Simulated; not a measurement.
# SnCl2 monolayer (1T): a soft mode frozen in, part 2 of 3

Aim: this structure of SnCl2 monolayer (1T) is to be tested for unstable modes, and one is followed downhill.

DFT LDA, scalar-relativistic, plane waves, PAW.

So far, highest frequency on the path or at a solved wavevector (cm⁻¹): step 2 (phonons on a q mesh) 212. Also lowest frequency on the path (cm⁻¹): step 2 -85.6.

## 6. Relaxation from the frozen mode

Starting from the lowest point found, all atoms and the cell are let go, so that strain and other modes of the same symmetry can join in.

Input file input.yaml:

```yaml
crystal:
  lattice:
    - [4.1358248817, 0.0, 0.0]
    - [2.0679124409, 10.7451882396, 0.0]
    - [0.0, 0.0, 29.2]
  atoms:
    - { symbol: Sn, position: [-0.0008121638, 0.0016243275, 0.3370864246] }
    - { symbol: Sn, position: [0.3341455232, 0.3317089536, 0.3478452551] }
    - { symbol: Sn, position: [0.66666667, 0.6666666599, 0.3424657758] }
    - { symbol: Cl, position: [0.9036559767, 0.1926880465, 0.3948320221] }
    - { symbol: Cl, position: [0.2144447868, 0.5711104264, 0.3962962401] }
    - { symbol: Cl, position: [0.548565621, 0.902868758, 0.3891458161] }
    - { symbol: Cl, position: [0.4296773313, 0.1406453374, 0.2900997144] }
    - { symbol: Cl, position: [0.7847676187, 0.4304647626, 0.2957856968] }
    - { symbol: Cl, position: [0.1188886369, 0.7622227262, 0.2886352904] }
  periodic: [true, true, false]
kpoints:
  mp_grid: { grid: [8, 8, 1] }
hamiltonian:
  xc: lda
scf:
  occupations: { method: fixed }
output:
  forces: true
  stress: true
  eigenvalues: true
  write_density: true
  write_potential: true
  elf: true
  volumetric_format: npy
relax:
  adjacent_minimum: "off"
  f_tol: 0.002
  max_steps: 120
  cell: { stress_2d_tol: 0.005 }
```

Started as:

```console
dft run input.yaml --threads 8 --pin off --max-ram 14336MiB --backend cpu --events-out ev --progress --plain --runs-dir out
```

Numbers of over 12 decimals in the logs are rounded to 6 here.

Output:

```text
[...]
Crystal: 9 atoms, lattice volume = 1297.654 Å³
Basis set: ecut = 420 eV, 25213 PW (Γ)
Bands: 51, of which v1, the nominal top of the filled ones, is band 42 counted from 1 (41 counted from 0)
Symmetry: 4 space group operations
[...]
k-points: 21 of 64
[...]
SCF iter   1: F=—  HF=-23910.891782 eV  |F-HF|=—  |Δ(HF+E_count)|=         —  Δρ=2.90e-3  dr2=1.48e-1  ethr=1.77e-3  ⟨swp⟩=7.3  Hψ=4863  notcnv=0  defer=141
[...]
SCF iter   8: F=-23910.842267 eV  HF=-23910.842267 eV  |F-HF|=1.10e-8  |Δ(HF+E_count)|=   3.08e-9  Δρ=8.96e-7  dr2=1.92e-8  ethr=1.19e-10  ⟨swp⟩=11.4  Hψ=8309  notcnv=0
SCF 1 converged in 8 iterations: F = -23910.842267 eV  dr2 = 1.92e-8
[...]
relax step   1: F+E_penalty+E_count = -23910.84226703 eV  Δ(F+E_penalty+E_count) = +0.000e0 eV  max|allowed force component| = 1.064e-1 eV/Å  Δτ_max = 0.0000 Å  P = -0.125 N/m  Ω = 1297.654 Å³  fix = [c, alpha, beta]  reactions: c +0.000 N/m; alpha +0.000 N/m/rad  (8 SCF iters, dr2 threshold 1.00e-7 eV, accepted)
Crystal: 9 atoms, lattice volume = 1300.903 Å³
Basis set: ecut = 420 eV, 25307 PW (Γ)
[...]
iter 1 solved again at ethr=2.18e-5 eV; its pass at ethr=3.10e-3 eV (dr2=1.83e-2 eV) is discarded
[...]
SCF iter   8: F=-23910.867047 eV  HF=-23910.867047 eV  |F-HF|=7.64e-11  |Δ(HF+E_count)|=   2.49e-9  Δρ=3.79e-7  dr2=1.82e-9  ethr=3.76e-11  ⟨swp⟩=8.5  Hψ=7949  notcnv=0
SCF 2 converged in 8 iterations: F = -23910.867047 eV  dr2 = 1.82e-9
relax step   2: F+E_penalty+E_count = -23910.86704694 eV  Δ(F+E_penalty+E_count) = -2.478e-2 eV  max|allowed force component| = 9.327e-2 eV/Å  Δτ_max = 0.0994 Å  P = +0.141 N/m  Ω = 1300.903 Å³  energy of the carried Pulay correction = -6.254e-5 eV  fix = [c, alpha, beta]  reactions: c +0.000 N/m; alpha +0.000 N/m/rad  (8 SCF iters, dr2 threshold 7.07e-7 eV, accepted)
Crystal: 9 atoms, lattice volume = 1300.524 Å³
Basis set: ecut = 420 eV, 25335 PW (Γ)
[...]
SCF iter   7: F=-23910.899918 eV  HF=-23910.899918 eV  |F-HF|=3.12e-8  |Δ(HF+E_count)|=   2.56e-7  Δρ=4.21e-6  dr2=2.65e-7  ethr=6.47e-10  ⟨swp⟩=28.7  Hψ=13585  notcnv=0
SCF 3 converged in 7 iterations: F = -23910.899918 eV  dr2 = 2.65e-7
relax step   3: F+E_penalty+E_count = -23910.89991809 eV  Δ(F+E_penalty+E_count) = -3.287e-2 eV  max|allowed force component| = 1.342e-1 eV/Å  Δτ_max = 0.1973 Å  P = -0.065 N/m  Ω = 1300.524 Å³  energy of the carried Pulay correction = -5.526e-5 eV  fix = [c, alpha, beta]  reactions: c -0.000 N/m; alpha +0.000 N/m/rad  (7 SCF iters, dr2 threshold 5.44e-7 eV, accepted)
[... from here on, the SCF cycles and remarks between the steps are left out ...]
relax step   4: F+E_penalty+E_count = -23910.89778446 eV  Δ(F+E_penalty+E_count) = +2.134e-3 eV  max|allowed force component| = 1.938e-1 eV/Å  Δτ_max = 0.1333 Å  P = -0.033 N/m  Ω = 1305.121 Å³  energy of the carried Pulay correction = -1.435e-4 eV  fix = [c, alpha, beta]  (8 SCF iters, dr2 threshold 9.00e-7 eV, rejected (line search))
relax step   5: F+E_penalty+E_count = -23910.91343694 eV  Δ(F+E_penalty+E_count) = -1.352e-2 eV  max|allowed force component| = 5.950e-2 eV/Å  Δτ_max = 0.0666 Å  P = -0.012 N/m  Ω = 1303.591 Å³  energy of the carried Pulay correction = -1.142e-4 eV  fix = [c, alpha, beta]  reactions: c -0.000 N/m; alpha +0.000 N/m/rad  (12 SCF iters, accepted)
relax step   6: F+E_penalty+E_count = -23910.91876769 eV  Δ(F+E_penalty+E_count) = -5.331e-3 eV  max|allowed force component| = 5.986e-2 eV/Å  Δτ_max = 0.0711 Å  P = +0.052 N/m  Ω = 1307.431 Å³  energy of the carried Pulay correction = -1.878e-4 eV  fix = [c, alpha, beta]  reactions: c +0.000 N/m; alpha +0.000 N/m/rad  (7 SCF iters, dr2 threshold 2.21e-7 eV, accepted)
relax step   7: F+E_penalty+E_count = -23910.91926884 eV  Δ(F+E_penalty+E_count) = -5.011e-4 eV  max|allowed force component| = 3.669e-2 eV/Å  Δτ_max = 0.0193 Å  P = -0.042 N/m  Ω = 1313.968 Å³  energy of the carried Pulay correction = -3.125e-4 eV  fix = [c, alpha, beta]  reactions: c -0.000 N/m; alpha -0.000 N/m/rad  (6 SCF iters, dr2 threshold 2.24e-7 eV, accepted)
relax step   8: F+E_penalty+E_count = -23910.92005071 eV  Δ(F+E_penalty+E_count) = -7.819e-4 eV  max|allowed force component| = 6.414e-3 eV/Å  Δτ_max = 0.0198 Å  P = -0.013 N/m  Ω = 1315.389 Å³  energy of the carried Pulay correction = -3.396e-4 eV  fix = [c, alpha, beta]  reactions: c -0.000 N/m; alpha -0.000 N/m/rad  (6 SCF iters, dr2 threshold 8.41e-8 eV, accepted)
relax step   9: F+E_penalty+E_count = -23910.92014095 eV  Δ(F+E_penalty+E_count) = -9.024e-5 eV  max|allowed force component| = 3.718e-3 eV/Å  Δτ_max = 0.0058 Å  P = +0.006 N/m  Ω = 1313.530 Å³  energy of the carried Pulay correction = -3.042e-4 eV  fix = [c, alpha, beta]  reactions: c +0.000 N/m; alpha +0.000 N/m/rad  (6 SCF iters, dr2 threshold 2.57e-9 eV, accepted)
relax step  10: F+E_penalty+E_count = -23910.92013772 eV  Δ(F+E_penalty+E_count) = +3.223e-6 eV  max|allowed force component| = 2.488e-3 eV/Å  Δτ_max = 0.0016 Å  P = -0.002 N/m  Ω = 1313.929 Å³  energy of the carried Pulay correction = -3.118e-4 eV  fix = [c, alpha, beta]  reactions: c -0.000 N/m; alpha -0.000 N/m/rad  (6 SCF iters, dr2 threshold 8.64e-10 eV, accepted)
relax step  11: F+E_penalty+E_count = -23910.92014091 eV  Δ(F+E_penalty+E_count) = -3.188e-6 eV  max|allowed force component| = 1.919e-4 eV/Å  Δτ_max = 0.0008 Å  P = -0.000 N/m  Ω = 1313.876 Å³  energy of the carried Pulay correction = -3.108e-4 eV  fix = [c, alpha, beta]  reactions: c -0.000 N/m; alpha -0.000 N/m/rad  (5 SCF iters, dr2 threshold 3.87e-10 eV, accepted)
[...]
SCF iter   1: F=—  HF=-23910.920625 eV  |F-HF|=—  |Δ(HF+E_count)|=         —  Δρ=9.20e-6  dr2=1.26e-7  ethr=4.68e-7  ⟨swp⟩=5.1  Hψ=8286  notcnv=0  defer=147
eigensolver tolerance schedule: the retry pair's looser diagonalisation over-reported the residual by 3118.58 of it (diagonalisation noise at 0.89 of the residual, at the tolerance the schedule requests for it); recorded, not acted on — ethr = c·dr2/N_el stays at c = 1.0e-1
[...]
SCF iter   2: F=—  HF=-23910.920497 eV  |F-HF|=—  |Δ(HF+E_count)|=   1.28e-4  Δρ=4.49e-6  dr2=4.44e-8  ethr=1.50e-10  ⟨swp⟩=5.0  Hψ=3778  notcnv=0  defer=147
[...]
SCF iter   7: F=-23910.920539 eV  HF=-23910.920539 eV  |F-HF|=8.37e-11  |Δ(HF+E_count)|=  6.55e-11  Δρ=5.03e-9  dr2=2.51e-13  ethr=1.00e-12  ⟨swp⟩=21.9  Hψ=9321  notcnv=0
SCF 12 converged in 7 iterations: F = -23910.920539 eV  dr2 = 2.51e-13
relax step  12: F+E_penalty+E_count = -23910.92053943 eV  Δ(F+E_penalty+E_count) = -3.985e-4 eV  max|allowed force component| = 1.589e-4 eV/Å  Δτ_max = 0.0000 Å  P = +0.001 N/m  Ω = 1313.876 Å³  fix = [c, alpha, beta]  reactions: c -0.000 N/m; alpha +0.000 N/m/rad  stress off target by 2.10e-3 N/m on what of the cell is left free  SCF on the basis re-selected at this cell (its energy is not comparable with the rows above)  (7 SCF iters)
basis re-selected at this cell: Δ(F+E_penalty+E_count) = -3.985e-4 eV, ΔP = +0.001 N/m vs the last step (what re-selecting the basis moved, of the pressure what is left beyond the Pulay correction that the steps carried, after the strain that the cell walked since its last selection, with what the two solves' SCF thresholds leave and, on support functions, any second-order correction that the steps lacked; it is no m [...]
[...]
SCF converged after 7 iterations
Free energy (F): -23910.920539 eV
[...]
Internal energy: -23910.920539 eV  (E = F + TS)
E sigma→0 (E₀):  -23910.920539 eV
Fermi energy:    -6.461191 eV
[...]
--- Forces (eV/Å), atoms counted from 1 ---
  atom   1  Sn    -0.00000000    -0.00015890    -0.00004843
  atom   2  Sn     0.00000000     0.00015890     0.00004843
  atom   3  Sn     0.00000000     0.00000000     0.00000000
  atom   4  Cl     0.00000000     0.00000119    -0.00012085
  atom   5  Cl     0.00000000     0.00000660    -0.00011412
  atom   6  Cl    -0.00000000    -0.00002438    -0.00000058
  atom   7  Cl    -0.00000000    -0.00000119     0.00012085
  atom   8  Cl     0.00000000     0.00002438     0.00000058
  atom   9  Cl    -0.00000000    -0.00000660     0.00011412
  max |Σ_I F_I| component: 2.71e-20 eV/Å
--- 2D stress c σ (N/m, compression-positive) ---
       -0.000077       0.000000       0.000000
        0.000000       0.002096      -0.000000
        0.000000      -0.000000       0.000000
  P = ½ c Tr σ = 0.0010 N/m
--- Band table (eV; the first three rows and the last of 21) ---
  k-point 0: bands = [... 38 lower, -8.3071, -7.6461, -6.9280, -6.7560, -4.3376, -3.3805, -3.3333, -2.6813, ... 5 higher]
  k-point 1: bands = [... 38 lower, -8.3162, -7.5965, -6.9295, -6.7587, -4.3057, -3.4349, -3.2919, -2.7180, ... 5 higher]
  k-point 2: bands = [... 38 lower, -8.3342, -7.4784, -6.9340, -6.7707, -4.2157, -3.5092, -3.2637, -2.8242, ... 5 higher]
  k-point 20: bands = [... 38 lower, -8.2616, -7.2470, -7.1061, -6.5715, -3.3913, -3.1419, -2.5360, -2.4758, ... 5 higher]
  ° read free of the cell's end (the report's vacuum.weakly_bound_levels)
--- Relaxed structure (11 steps of the walk, 10 accepted, 1 SCFs on fresh bases) ---
  F+E_penalty+E_count = -23910.92053943 eV   max|allowed force component| = 1.589e-4 eV/Å   (the final SCF, on the basis selected at the relaxed cell)
  cell:  # Å, volume = 1313.8759 Å³
    - [4.096973, -9.532099756339275e-12, 0]
    - [2.048486, 10.982683, 0]
    - [0, 0, 29.2]
  atoms:
    - { symbol: Sn, position: [-0.00312615, 0.0062523, 0.324141] }
    - { symbol: Sn, position: [0.336459, 0.327081, 0.360791] }
    - { symbol: Sn, position: [0.666667, 0.666667, 0.342466] }
    - { symbol: Cl, position: [0.918723, 0.162553, 0.392208] }
    - { symbol: Cl, position: [0.209371, 0.581257, 0.398361] }
    - { symbol: Cl, position: [0.544212, 0.911575, 0.375945] }
    - { symbol: Cl, position: [0.414610, 0.170780, 0.292723] }
    - { symbol: Cl, position: [0.789121, 0.421758, 0.308986] }
    - { symbol: Cl, position: [0.123962, 0.752076, 0.286571] }
```

Wall time 94 s (8 threads of Intel Xeon 6975P-C (Granite Rapids), shared host); peak memory 3.8 GiB; 12 min of CPU time.

The steps of the relaxation:

```
step  energy less that of the first step (eV)  largest force component (eV/Å)  volume (Å³)
   1                                   0.0000                          0.1064      1297.65
   2                                  -0.0248                          0.0933      1300.90
   3                                  -0.0577                          0.1342      1300.52
   4                                  -0.0555                          0.1938      1305.12
   5                                  -0.0712                          0.0595      1303.59
   6                                  -0.0765                          0.0599      1307.43
   7                                  -0.0770                          0.0367      1313.97
   8                                  -0.0778                          0.0064      1315.39
   9                                  -0.0779                          0.0037      1313.53
  10                                  -0.0779                          0.0025      1313.93
  11                                  -0.0779                          0.0002      1313.88
 12*                                  -0.0783                          0.0002      1313.88
```

Relaxation steps marked * repeat the geometry before them on a plane-wave basis chosen anew for their cell, so energy and pressure can jump there. Relaxation step 4 was tried and not accepted.

The run keeps the 4 symmetry operations that it works with, so distortions that break them were not tested.

```
cell as run  before   after  change
      a (Å)   4.136   4.097  -0.9 %
      b (Å)  10.942  11.172  +2.1 %
      γ (°)   79.11   79.43  +0.4 %
```

The atoms that moved most (Å, along periodic axes as changes of fractional coordinates times the final cell, across vacuum about the mean position):

```
atom     dx      dy      dz  length
 Cl8  0.000  -0.096   0.385   0.397
 Cl6  0.000   0.096  -0.385   0.397
 Sn1  0.000   0.051  -0.378   0.381
 Sn2  0.000  -0.051   0.378   0.381
 Cl4  0.000  -0.331  -0.077   0.340
 Cl7  0.000   0.331   0.077   0.340
 Cl5  0.000   0.111   0.060   0.127
 Cl9  0.000  -0.111  -0.060   0.127
```

The relaxed structure:

```cif
data_structure
_symmetry_space_group_name_H-M 'P 1'
_symmetry_Int_Tables_number 1
_cell_length_a 4.0970
_cell_length_b 11.1721
_cell_length_c 29.2000
_cell_angle_alpha 90.000
_cell_angle_beta 90.000
_cell_angle_gamma 79.435
_cell_volume 1313.88
loop_
_atom_site_label
_atom_site_type_symbol
_atom_site_fract_x
_atom_site_fract_y
_atom_site_fract_z
_atom_site_occupancy
Sn1 Sn 0.99687 0.00625 0.32414 1
Sn2 Sn 0.33646 0.32708 0.36079 1
Sn3 Sn 0.66667 0.66667 0.34247 1
Cl4 Cl 0.91872 0.16255 0.39221 1
Cl5 Cl 0.20937 0.58126 0.39836 1
Cl6 Cl 0.54421 0.91158 0.37595 1
Cl7 Cl 0.41461 0.17078 0.29272 1
Cl8 Cl 0.78912 0.42176 0.30899 1
Cl9 Cl 0.12396 0.75208 0.28657 1
```

This step gave:

| Quantity | Value |
| --- | --- |
| gap on the k-mesh | 2.124 eV |
| area per atom | 5 Å² |

Electrostatic potential energy in the ac plane at fractional y = 0.163, with atoms of Cl within 0.2 Å of it. With pseudopotentials it is smooth inside the atoms' cores, unlike the true potential.

Ten even steps from '0' (-26 eV) to '9' (0 eV), each cell a mean:
```
99999999999999
99999999999999
99999999999999
99999999999999
99999999999999
99999999999999
99999999999999
99999999999999
99999999999999
99999999999999
99999999999999
99999999999999
99999999999999
78999999999877
01789999983000
78898888988766
98852111378999
99874333689999
99999999999999
99999999999999
99999999999999
99999999999999
99999999999999
99999999999999
```
Columns run along a (4.1 Å; values clipped at the 3rd and 97th percentile), rows up along c (29.2 Å). Atoms in or near the plane, at fractional coordinates: Cl at (0.92, 0.39), Cl at (0.41, 0.29).

Valence density in the ac plane at fractional y = 0.163, with atoms of Cl within 0.2 Å of it. It is the smooth field of the valence electrons, not physical close to the nuclei.

Ten steps, logarithmic in the rise over the least value, from '_' (0.0 e/Å³) to '@' (1.6 e/Å³), each cell a mean:
```
____________________________
____________________________
____________________________
____________________________
____________________________
____________________________
____________________________
____________________________
____________________________
____________________________
____________________________
____________________________
____________________________
**++==::..____..::--++**####
@@@@##++--::::--==**%%@@@@@@
****================++**####
--==**%%@@@@@@@@%%##++----::
::--++##%%%%%%%%##**==::....
______....::::......________
____________________________
____________________________
____________________________
____________________________
____________________________
```
Columns run along a (4.1 Å), rows up along c (29.2 Å). Atoms in or near the plane, at fractional coordinates: Cl at (0.92, 0.39), Cl at (0.41, 0.29).

[end of part 2 of 3]

[Logs are printed without paths, hosts, clocks, repeated set-up lines and the standing remarks that a program may print on its own settings, such as how far it seeks lower states.]

[Hosts, paths, dates, database ids (printed as entryN), source tags and the programs' standing remarks are cut or masked in the printed files.]
